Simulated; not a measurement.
## 1 ML Cr on Ir(111), fcc site, 3 substrate layers: parallel and opposed starts

Does 1 ML Cr on Ir(111), fcc site, 3 substrate layers prefer parallel or opposed moments?

Main program and level: unnamed code; PBEsol; plane-wave spin-polarised DFT, collinear, PAW, relaxation of atoms; PAW set soft_1.

### Step 1. Starting point

The cell holds 4 atoms: 3 Ir and 1 Cr. Cell: a = 2.709 Å, b = 2.709 Å, c = 20.544 Å, α = 90.0°, β = 90.0°, γ = 120.0°. pseudomorphic film on the measured substrate lattice, hard-sphere layer spacings, unrelaxed, 14 A of vacuum. Vacuum lies along c.

### Step 2. Coarse relaxation

The free atoms are relaxed at fixed cell.

File input.yaml:

```yaml
crystal:
  lattice:
    - [2.709068, 0.0, 0.0]
    - [-1.354534, 2.346121, 0.0]
    - [0.0, 0.0, 20.543893]
  atoms:
    - { symbol: Ir, position: [0.0, 0.0, 0.340734] }
    - { symbol: Ir, position: [0.666667, 0.333333, 0.448403] }
    - { symbol: Ir, position: [0.333333, 0.666667, 0.556072] }
    - { symbol: Cr, position: [0.0, 0.0, 0.659266], spin: 2.5 }
magnetization:
  spin_polarized: true
kpoints:
  mp_grid: { grid: [12, 12, 1] }
hamiltonian:
  xc: pbesol
  pseudopotentials: { kind: paw, paw: { folder: soft_1 }, xc_functional: pbe }
scf:
  occupations: { method: fermi_dirac, width: 0.1 }
  lower_state_search: "off"
relax:
  adjacent_minimum: "off"
  f_tol: 0.05
  max_steps: 40
```

Run with:

```bash
$ dft run input.yaml --threads 4 --pin off --max-ram 8192MiB --backend cpu --events-out ev --progress --plain --runs-dir out
```

Numbers of over 12 decimals in the logs are rounded to 6 here.

Output:

```text
Warning: the atoms were moved onto the symmetric positions of the space group found under crystal.symmetry.tolerance 1.0e-5 (fractional; no operation is sought that the atoms, as they stand in a round, miss by more than twice it, and no atom is moved by as much as it), and the run uses the moved positions. Before a round's move an operation carried an atom to 2.71e-6 Å from where it should land, the largest such dist [...]
Engine: dft, x86_64-unknown-linux-gnu
Pseudopotentials: kind: paw
Pseudopotential: Ir, paw, valence charge 17, recommended cutoff 420 eV (normal), soft_1/Ir.paw
Pseudopotential: Cr, paw, valence charge 14, recommended cutoff 420 eV (normal), soft_1/Cr.paw
Functional definition: PBEsol
  exchange = pbesol_x
  correlation = pbesol_c
Crystal: 4 atoms, lattice volume = 130.573 Å³
Basis set: ecut = 420 eV, 2595 PW (Γ), exchange–correlation on 40×40×288 points (8 copies of the dense FFT grid, shifted against one another)
Bands: 41, of which v1, the nominal top of the filled ones, is band 33 counted from 1 (32 counted from 0)
Symmetry: 6 space group operations
Space group: P3m1 (ITA 156), of the structure as read, at distance tolerance 5.1e-5 Å
Magnetic group: BNS 156.49 (UNI 1279), of the structure as read, at distance tolerance 5.1e-5 Å
k-points: 19 of 144 (time reversal used)
Non-local potential: Ir, projectors of the file, l = 0: 3, l = 1: 2, l = 2: 2, l = 3: 1
Non-local potential: Cr, projectors of the file, l = 0: 3, l = 1: 2, l = 2: 3, l = 3: 1
PAW form: soft (Blöchl's): semilocal exchange-correlation on the pseudo side does not see the compensation charge
PAW frozen core: Ir, regenerated for the run's functional, and the local potential with it (the file was generated under x = pbe(κ = 0.804, μ = 0.219515), c = pbe(β = 0.066725))
PAW frozen core: Cr, regenerated for the run's functional, and the local potential with it (the file was generated under x = pbe(κ = 0.804, μ = 0.219515), c = pbe(β = 0.066725))
PAW one-centre angular grid: Ir, 590 points (default); XC on 64 Gauss nodes
PAW one-centre angular grid: Cr, 590 points (default); XC on 64 Gauss nodes
Initial density: superposition of atomic densities (neutral atoms: chi_scale 0, normalization atom)
Starting moments: Σ|m| = 2.5 μB on 1 of 4 sites
Initial wavefunctions: pseudopotential atomic-orbital guess
Functional: x = pbesol(κ = 0.804, μ = 0.123457), c = pbesol(β = 0.046)
SCF iter   1: F=—  HF=-38751.840466 eV  |F-HF|=—  |Δ(HF+E_count)|=         —  Δρ=1.23e-1 (↑1.23e-1 ↓3.53e-2)  dr2=1.67e2  dr2_m=2.73e0  M=1.304 μB ∫|m|=1.450 μB  β_m=0.30  ethr=3.10e-3  ⟨swp⟩=8.8  Hψ=7283  notcnv=0  defer=1
preconditioner: auto → LDOS  [metal: Δε(μ)=0.005 eV  Ē_g=6.818 eV  σ=0.100 eV  W_gap=0.01  n_scr=14 (ndim 8)  ℏωp=18.7 eV  f_vac=0.503  D(μ)=6.07/eV (n_scr^D=60)]
spin=Collinear: LDOS preconditioning applied to the charge; magnetization (m = ρ↑ − ρ↓) channel mixes plain (no charge-response kernel on spin).
SCF iter   2: F=—  HF=-38748.929422 eV  |F-HF|=—  |Δ(HF+E_count)|=    2.91e0  Δρ=6.26e-2 (↑6.26e-2 ↓2.55e-2)  dr2=6.85e1  dr2_m=6.01e-1  M=1.676 μB ∫|m|=1.834 μB  β_m=0.30  ethr=3.10e-3  ⟨swp⟩=2.8  Hψ=3430  notcnv=0  defer=18
SCF iter   3: F=—  HF=-38748.037359 eV  |F-HF|=—  |Δ(HF+E_count)|=   8.92e-1  Δρ=2.50e-2 (↑2.50e-2 ↓1.92e-2)  dr2=3.30e0  dr2_m=4.09e-2  M=2.146 μB ∫|m|=2.356 μB  β_m=1.00  ethr=3.10e-3  ⟨swp⟩=3.1  Hψ=3176  notcnv=0  defer=18
SCF iter   4: F=—  HF=-38748.089227 eV  |F-HF|=—  |Δ(HF+E_count)|=   5.19e-2  Δρ=3.49e-2 (↑3.49e-2 ↓1.32e-2)  dr2=1.45e1  dr2_m=1.62e-1  M=1.869 μB ∫|m|=2.112 μB  β_m=0.30  ethr=3.10e-3  ⟨swp⟩=2.6  Hψ=3129  notcnv=0  defer=9
SCF iter   5: F=—  HF=-38747.864054 eV  |F-HF|=—  |Δ(HF+E_count)|=   2.25e-1  Δρ=5.88e-3 (↑2.43e-3 ↓5.88e-3)  dr2=4.79e-1  dr2_m=1.19e-2  M=1.912 μB ∫|m|=2.188 μB  β_m=1.00  ethr=3.10e-3  ⟨swp⟩=2.1  Hψ=2047  notcnv=0  defer=9
[...]
SCF iter  27: F=—  HF=-38747.929361 eV  |F-HF|=—  |Δ(HF+E_count)|=   2.59e-5  Δρ=1.67e-4 (↑1.67e-4 ↓1.00e-4)  dr2=1.02e-4  dr2_m=1.88e-5  M=0.035 μB ∫|m|=0.040 μB  β_m=0.87  ethr=3.98e-7  ⟨swp⟩=2.1  Hψ=2081  notcnv=0  defer=10
SCF iter  28: F=—  HF=-38747.929402 eV  |F-HF|=—  |Δ(HF+E_count)|=   4.12e-5  Δρ=1.27e-4 (↑4.27e-5 ↓1.27e-4)  dr2=5.53e-5  dr2_m=3.92e-6  M=0.018 μB ∫|m|=0.021 μB  β_m=0.88  ethr=9.62e-8  ⟨swp⟩=3.0  Hψ=5483  notcnv=0
iter 29 did not close the SCF: its close was put off for a magnetic moment that had not settled (scf_convergence_deferred on its scf_iter line)
SCF iter  29: F=-38747.929385 eV  HF=-38747.929407 eV  |F-HF|=2.20e-5  |Δ(HF+E_count)|=   4.93e-6  Δρ=3.74e-5 (↑3.74e-5 ↓2.94e-5)  dr2=2.35e-5  dr2_m=5.93e-7  M=-0.006 μB ∫|m|=0.007 μB  β_m=0.78  ethr=8.51e-8  ⟨swp⟩=4.6  Hψ=4655  notcnv=0
iter 30 did not close the SCF: its close was put off for a magnetic moment that had not settled (scf_convergence_deferred on its scf_iter line)
SCF iter  30: F=-38747.929402 eV  HF=-38747.929408 eV  |F-HF|=5.50e-6  |Δ(HF+E_count)|=   6.24e-7  Δρ=3.00e-5 (↑2.62e-5 ↓3.00e-5)  dr2=6.06e-6  dr2_m=7.93e-8  M=0.000 μB ∫|m|=0.001 μB  β_m=0.65  ethr=3.62e-8  ⟨swp⟩=2.2  Hψ=5035  notcnv=0
SCF iter  31: F=-38747.929407 eV  HF=-38747.929407 eV  |F-HF|=2.02e-7  |Δ(HF+E_count)|=   4.29e-7  Δρ=4.94e-6 (↑3.99e-6 ↓4.94e-6)  dr2=2.73e-7  dr2_m=1.43e-8  M=0.000 μB ∫|m|=0.001 μB  ethr=9.33e-9  ⟨swp⟩=1.6  Hψ=4304  notcnv=0
WARN: the starting moments were not kept: the SCF closed with an absolute magnetisation of 5.8e-4 μB, where they sum to 2.5 μB in size (1 site). That is at most 0.1 of that sum. Measured as dr2_m measures the in/out step, that magnetisation stands 1.2e-7 eV from none, at or under the dr2_threshold of 6.3e-5 eV: it is no larger than a step whose dr2_m would equal this threshold. The system may hold no moment; this SCF [...]
SCF 1 converged in 31 iterations: F = -38747.929407 eV  dr2 = 2.73e-7
[...]
relax step   1: F+E_penalty+E_count = -38747.92940720 eV  Δ(F+E_penalty+E_count) = +0.000e0 eV  max|allowed force component| = 1.584e0 eV/Å  Δτ_max = 0.0000 Å  (31 SCF iters, dr2 threshold 6.25e-5 eV, accepted)
[...]
relax step   2: F+E_penalty+E_count = -38748.05142585 eV  Δ(F+E_penalty+E_count) = -1.220e-1 eV  max|allowed force component| = 6.837e-1 eV/Å  Δτ_max = 0.1156 Å  (11 SCF iters, dr2 threshold 1.00e-4 eV, accepted)
[...]
relax step   4: F+E_penalty+E_count = -38748.07245689 eV  Δ(F+E_penalty+E_count) = -2.891e-3 eV  max|allowed force component| = 4.839e-2 eV/Å  Δτ_max = 0.0198 Å  (13 SCF iters, accepted)
SCF converged after 13 iterations
Magnetization: 0.0000 μB (32.5000 up, 32.5000 down)
Absolute magnetization: 0.0000 μB (∫|ρ↑−ρ↓|, with the PAW one-centre terms)
Spin contamination: 0.0000 ħ² per cell (⟨S²⟩ above its minimum at these occupations)
Per-site moments (μB) at R_I (Å): [(8.16632316744295e-7, 1.096517), (1.652467106077795e-6, 1.096517), (2.4132736364539037e-7, 1.035234), (1.4896776028266469e-5, 1.035234)]
Free energy (F): -38748.072457 eV
Harris-Foulkes:  -38748.072457 eV  (|F-HF|=6.33e-10)
Internal energy: -38747.906215 eV  (E = F + TS)
E sigma→0 (E₀):  -38747.989336 eV
Entropy (-TS):   -0.166241 eV (-41.560 meV/atom)
Fermi energy:    6.945696 eV
--- Per-component energies (eV) ---
  E_band       = -1509.722435
  E_kinetic    = 1917.882447
  E_local      = -77454.624167  (includes V_loc(G=0)·N_el)
  E_nonlocal   = 624.639163
  E_hartree    = 37716.505558
  E_xc         = -799.002708
  E_vxc        = -911.942999  (∫ρ·V_xc dr)
  E_paw        = -28580.940756  (= ΣΔE_a)
  E_vpaw       = -1118.690181  (= ΣTr[D̂ρ^β])
  E_aug_tail   = 0.001979  (compensation charges beyond the density's cutoff)
  E_ewald      = 27826.676225
  E_core_change = 0.956044  (= ΣΔE_core)
  E_smearing   = -0.166241  (= −TS)
  E_closure    = -0.000000  (closes the sum)
  Σ components = -38748.072457   (vs F -38748.072457, Δ=0.00e0)
--- Forces (eV/Å), atoms counted from 1 ---
  atom   1  Ir     0.00000000     0.00000000     0.01385256
  atom   2  Ir     0.00000000     0.00000000    -0.04839075
  atom   3  Ir     0.00000000    -0.00000000     0.04169385
  atom   4  Cr     0.00000000     0.00000000    -0.00716109
  max |Σ_I F_I| component: 5.44e-6 eV/Å
--- Relaxed structure (4 steps of the walk, 4 accepted, 0 SCFs on fresh bases) ---
  F+E_penalty+E_count = -38748.07245689 eV   max|allowed force component| = 4.839e-2 eV/Å
  atoms:
    - { symbol: Ir, position: [4.765154092337037e-19, 0, 0.342432] }
    - { symbol: Ir, position: [0.666667, 0.333333, 0.447055] }
    - { symbol: Ir, position: [0.333333, 0.666667, 0.559726] }
    - { symbol: Cr, position: [-1.1238832368398456e-18, 0, 0.655261] }
```

Elapsed: 22 s, on 4 threads of Intel Xeon Platinum 8559C (Emerald Rapids), shared host; peak memory 0.55 GiB; 82 s of CPU time.

The steps of the relaxation:

| step | energy less that of the first step (eV) | largest force component (eV/Å) |
| --- | --- | --- |
| 1 | 0.0000 | 1.5841 |
| 2 | -0.1220 | 0.6837 |
| 3 | -0.1402 | 0.1538 |
| 4 | -0.1430 | 0.0484 |

The run keeps the 6 symmetry operations that it works with, so distortions that break them were not tested.

The atoms that moved most (Å):

| atom | dx | dy | dz | length |
| --- | --- | --- | --- | --- |
| Cr4 | 0.000 | 0.000 | -0.082 | 0.082 |
| Ir3 | 0.000 | 0.000 | 0.075 | 0.075 |
| Ir1 | 0.000 | 0.000 | 0.035 | 0.035 |
| Ir2 | 0.000 | 0.000 | -0.028 | 0.028 |

The relaxed structure:

```cif
data_structure
_symmetry_space_group_name_H-M 'P 1'
_symmetry_Int_Tables_number 1
_cell_length_a 2.7091
_cell_length_b 2.7091
_cell_length_c 20.5439
_cell_angle_alpha 90.000
_cell_angle_beta 90.000
_cell_angle_gamma 120.000
_cell_volume 130.57
loop_
_atom_site_label
_atom_site_type_symbol
_atom_site_fract_x
_atom_site_fract_y
_atom_site_fract_z
_atom_site_occupancy
Ir1 Ir 0.00000 0.00000 0.34243 1
Ir2 Ir 0.66667 0.33333 0.44706 1
Ir3 Ir 0.33333 0.66667 0.55973 1
Cr4 Cr 0.00000 0.00000 0.65526 1
```

The relaxation ends 36 meV an atom lower, with a largest force component of 0.048 eV/Å.

### Step 3. Relaxing the structure

Starting from the last geometry, the atoms are relaxed further.

input.yaml, the sections that differ from step 2:

```yaml
crystal:
  lattice:
    - [2.70906759, 0.0, 0.0]
    - [-1.3545338, 2.34612135, 0.0]
    - [0.0, 0.0, 20.543893]
  atoms:
    - { symbol: Ir, position: [0.0, 0.0, 0.34243195] }
    - { symbol: Ir, position: [0.66666667, 0.33333333, 0.44705543] }
    - { symbol: Ir, position: [0.33333333, 0.66666667, 0.55972632] }
    - { symbol: Cr, position: [0.0, 0.0, 0.65526131], spin: 2.5 }
kpoints:
  mp_grid: { grid: [18, 18, 1] }
relax:
  adjacent_minimum: "off"
  f_tol: 0.01
  max_steps: 60
# magnetization, hamiltonian, scf: as in step 2
```

Output:

```text
[...]
Crystal: 4 atoms, lattice volume = 130.573 Å³
Basis set: ecut = 420 eV, 2595 PW (Γ), exchange–correlation on 40×40×288 points (8 copies of the dense FFT grid, shifted against one another)
Bands: 41, of which v1, the nominal top of the filled ones, is band 33 counted from 1 (32 counted from 0)
Symmetry: 6 space group operations
[...]
k-points: 37 of 324 (time reversal used)
[...]
Starting moments: Σ|m| = 2.5 μB on 1 of 4 sites
[...]
SCF iter   1: F=—  HF=-38751.665620 eV  |F-HF|=—  |Δ(HF+E_count)|=         —  Δρ=1.15e-1 (↑1.15e-1 ↓3.40e-2)  dr2=1.32e2  dr2_m=2.42e0  M=1.462 μB ∫|m|=1.592 μB  β_m=0.30  ethr=3.10e-3  ⟨swp⟩=8.8  Hψ=14264  notcnv=0  defer=2
[...]
SCF iter  15: F=—  HF=-38748.003838 eV  |F-HF|=—  |Δ(HF+E_count)|=   6.95e-3  Δρ=6.51e-3 (↑6.51e-3 ↓6.25e-3)  dr2=6.05e-3  dr2_m=4.86e-2  M=0.859 μB ∫|m|=1.045 μB  β_m=0.30  ethr=4.90e-7  ⟨swp⟩=3.0  Hψ=5994  notcnv=0  defer=19
[...]
spin-set hold released at iteration 15 (site moments' squared step at or under half its running peak, from the soft ceiling on): the magnetisation degrees of freedom join the quasi-Newton model from the next iteration; the mixer history was flushed
SCF iter  16: F=—  HF=-38748.010837 eV  |F-HF|=—  |Δ(HF+E_count)|=   7.00e-3  Δρ=6.19e-3 (↑6.19e-3 ↓6.16e-3)  dr2=9.05e-3  dr2_m=4.55e-2  M=0.793 μB ∫|m|=0.973 μB  β_m=0.47  ethr=4.90e-7  ⟨swp⟩=2.5  Hψ=4779  notcnv=0  defer=19
[...]
SCF iter  34: F=-38748.067347 eV  HF=-38748.067347 eV  |F-HF|=3.04e-9  |Δ(HF+E_count)|=   7.64e-9  Δρ=7.70e-7 (↑7.70e-7 ↓6.27e-7)  dr2=4.08e-9  dr2_m=4.00e-10  M=0.000 μB ∫|m|=0.000 μB  ethr=1.37e-11  ⟨swp⟩=1.0  Hψ=9715  notcnv=0
[...]
SCF 1 converged in 34 iterations: F = -38748.067347 eV  dr2 = 4.08e-9
[...]
relax step   1: F+E_penalty+E_count = -38748.06734673 eV  Δ(F+E_penalty+E_count) = +0.000e0 eV  max|allowed force component| = 4.457e-2 eV/Å  Δτ_max = 0.0000 Å  (34 SCF iters, dr2 threshold 2.50e-6 eV, accepted)
[...]
relax step   2: F+E_penalty+E_count = -38748.06730106 eV  Δ(F+E_penalty+E_count) = +4.567e-5 eV  max|allowed force component| = 4.284e-2 eV/Å  Δτ_max = 0.0060 Å  (12 SCF iters, dr2 threshold 1.24e-7 eV, rejected (line search))
[...]
relax step   4: F+E_penalty+E_count = -38748.06730086 eV  Δ(F+E_penalty+E_count) = +4.587e-5 eV  max|allowed force component| = 4.286e-2 eV/Å  Δτ_max = 0.0060 Å  (11 SCF iters, dr2 threshold 1.24e-7 eV, rejected (line search))
[...]
relax step   5: F+E_penalty+E_count = -38748.06743197 eV  Δ(F+E_penalty+E_count) = -8.523e-5 eV  max|allowed force component| = 2.615e-3 eV/Å  Δτ_max = 0.0027 Å  (11 SCF iters, accepted)
SCF converged after 11 iterations
Magnetization: 0.0000 μB (32.5000 up, 32.5000 down)
Absolute magnetization: 0.0000 μB (∫|ρ↑−ρ↓|, with the PAW one-centre terms)
[...]
Per-site moments (μB) at R_I (Å): [(-5.328231775275932e-7, 1.095965), (2.4407064313682027e-7, 1.095965), (1.9519853686275286e-6, 1.035092), (1.7632265781597972e-6, 1.035092)]
Free energy (F): -38748.067432 eV
[...]
Internal energy: -38747.902223 eV  (E = F + TS)
E sigma→0 (E₀):  -38747.984828 eV
Entropy (-TS):   -0.165209 eV (-41.302 meV/atom)
Fermi energy:    6.953868 eV
[...]
--- Forces (eV/Å), atoms counted from 1 ---
  atom   1  Ir     0.00000000     0.00000000     0.00045044
  atom   2  Ir     0.00000000     0.00000000    -0.00067285
  atom   3  Ir     0.00000000    -0.00000000     0.00261442
  atom   4  Cr     0.00000000     0.00000000    -0.00239351
  max |Σ_I F_I| component: 1.50e-6 eV/Å
--- Relaxed structure (5 steps of the walk, 3 accepted, 0 SCFs on fresh bases) ---
  F+E_penalty+E_count = -38748.06743197 eV   max|allowed force component| = 2.615e-3 eV/Å
  atoms:
    - { symbol: Ir, position: [0, 0, 0.342383] }
    - { symbol: Ir, position: [0.666667, 0.333333, 0.446925] }
    - { symbol: Ir, position: [0.333333, 0.666667, 0.559827] }
    - { symbol: Cr, position: [0, 0, 0.655340] }
```

It took 48 s on 4 threads; peak memory 0.68 GiB; 3 min of CPU time.

No atom moved by 0.005 Å in the relaxation.

### Step 4. Start 1: ferro +

The first start has every moment pointing the same way.

input.yaml, the sections that differ from step 3:

```yaml
crystal:
  lattice:
    - [2.70906759, 0.0, 0.0]
    - [-1.3545338, 2.34612135, 0.0]
    - [0.0, 0.0, 20.543893]
  atoms:
    - { symbol: Ir, position: [0.0, 0.0, 0.34238253] }
    - { symbol: Ir, position: [0.66666667, 0.33333333, 0.44692533] }
    - { symbol: Ir, position: [0.33333333, 0.66666667, 0.5598268] }
    - { symbol: Cr, position: [0.0, 0.0, 0.65534034], spin: 2.5 }
scf:
  occupations: { method: fermi_dirac, width: 0.1 }
checkpoint:
  write: ground.run
  compress: false
  write_wavefunctions: false
  write_every: 100000
# magnetization, kpoints, hamiltonian: as in step 3
# relax: removed
```

Output:

```text
[...]
Crystal: 4 atoms, lattice volume = 130.573 Å³
Basis set: ecut = 420 eV, 2595 PW (Γ)
Bands: 41, of which v1, the nominal top of the filled ones, is band 33 counted from 1 (32 counted from 0)
Symmetry: 6 space group operations
[...]
k-points: 37 of 324 (time reversal used)
[...]
Starting moments: Σ|m| = 2.5 μB on 1 of 4 sites
[...]
SCF iter   1: F=—  HF=-38750.477922 eV  |F-HF|=—  |Δ(HF+E_count)|=         —  Δρ=7.81e-2 (↑7.81e-2 ↓2.27e-2)  dr2=1.64e1  dr2_m=1.95e0  M=0.879 μB ∫|m|=0.968 μB  β_m=0.30  ethr=3.10e-3  ⟨swp⟩=8.7  Hψ=14228  notcnv=0  defer=2
[...]
SCF iter  17: F=-38748.067423 eV  HF=-38748.067423 eV  |F-HF|=6.77e-10  |Δ(HF+E_count)|=  6.55e-11  Δρ=2.47e-7 (↑2.47e-7 ↓2.13e-7)  dr2=7.04e-10  dr2_m=1.65e-11  M=0.000 μB ∫|m|=0.000 μB  ethr=1.00e-12  ⟨swp⟩=2.3  Hψ=5758  notcnv=0
SCF 1 converged in 17 iterations: F = -38748.067423 eV  dr2 = 7.04e-10
[...]
SCF converged after 17 iterations
Magnetization: 0.0000 μB (32.5000 up, 32.5000 down)
Absolute magnetization: 0.0000 μB (∫|ρ↑−ρ↓|, with the PAW one-centre terms)
[...]
Per-site moments (μB) at R_I (Å): [(5.71409275198179e-6, 1.095965), (2.2418477069216145e-6, 1.095965), (-3.6684818874498186e-7, 1.035092), (-9.346087471019094e-7, 1.035092)]
Free energy (F): -38748.067423 eV
[...]
Internal energy: -38747.902214 eV  (E = F + TS)
E sigma→0 (E₀):  -38747.984818 eV
Entropy (-TS):   -0.165208 eV (-41.302 meV/atom)
Fermi energy:    6.953911 eV
[...]
```

Run time: 9.9 s. Hardware: 4 threads; peak memory 0.64 GiB; 37 s of CPU time.

The column dr2 measures how far the density is from self-consistency, as an energy; F and HF (Harris–Foulkes) agree once it is small.

The site moment vanishes on all atoms.

The run ends non-magnetic by the rule used here (no moment over 0.15 μB; the largest is 0.000).

(Continued in part 2 of 2.)

[Logs and program files are shortened in this print: banners, set-up blocks, solver, clock and traceback lines can be left out without a mark of their own.]

[Logs are printed without paths, hosts, clocks, repeated set-up lines and the standing remarks that a program may print on its own settings, such as how far it seeks lower states.]

[Hosts, paths, dates, database ids (printed as entryN), source tags and the programs' standing remarks are cut or masked in the printed files.]

[Where a cell is said to come from a database of computed structures, the database is the Materials Project.]
